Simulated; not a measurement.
# Calculated records

**AlVPt5: relaxing a made-up structure**

The structure is tetragonal, space group P4/mmm (No. 123). The conventional cell has a = 3.932 Å, b = 3.932 Å, c = 7.217 Å, α = 90.00°, β = 90.00°, γ = 90.00°. Pt has 4 Al at 2.78 Å and 8 Pt at 2.81 Å nearest. Nearest to Pt lie 2 V at 2.54 Å and 6 Pt at 2.78 to 2.81 Å and 2 Al at 2.81 Å. Nearest to V lie 8 Pt at 2.54 Å. Nearest to Al lie 12 Pt at 2.78 to 2.81 Å. Farther neighbours are not listed.

```xyz
7
Lattice="3.9317 0.0000 0.0000 0.0000 3.9317 0.0000 0.0000 0.0000 7.2167" Properties=species:S:1:pos:R:3 pbc="T T T"
Pt    0.0000    0.0000    0.0000
Pt    1.9659    0.0000    5.2127
Pt    1.9659    0.0000    2.0040
Pt    0.0000    1.9659    5.2127
Pt    0.0000    1.9659    2.0040
V     0.0000    0.0000    3.6083
Al    1.9659    1.9659    0.0000
```

```yaml
method: DFT, PBE, plane-wave PAW, files of the set soft_1, scalar-relativistic, ferromagnetic start, cell and ions relaxed at zero pressure; PAW set soft_1
program: unnamed code
settings: cutoff 420 eV, 7×7×4 k-mesh, Fermi-Dirac occupations, smearing width 0.05 eV, collinear spin, PAW set soft 1, starting moments 0 0 0 0 0 2 0 μB
cost: 1 run, 20 s in all on 4 threads of AMD EPYC 9B45 (Zen 5), shared host (the runs of this entry)
notes: The program’s warnings: seeded moment not kept. Spin-orbit coupling is left out, which can matter for elements this heavy.
space_group_relaxed: P4/mmm
conventional_cell: a = 3.932, b = 3.932, c = 7.217 Å; α = 90.0°, β = 90.0°, γ = 90.0°
volume_per_atom: 15.94 Å³ (guess 14.69)
total_moment: 0.00 μB in the cell of 7 atoms
```

AlVPt5 relaxes to P4/mmm with a = 3.932, b = 3.932 and c = 7.217 Å. The guessed volume was 8 % too small.

[Logs are printed without paths, hosts, clocks, repeated set-up lines and the standing remarks that a program may print on its own settings, such as how far it seeks lower states.]

[Hosts, paths, dates, database ids (printed as entryN), source tags and the programs' standing remarks are cut or masked in the printed files.]
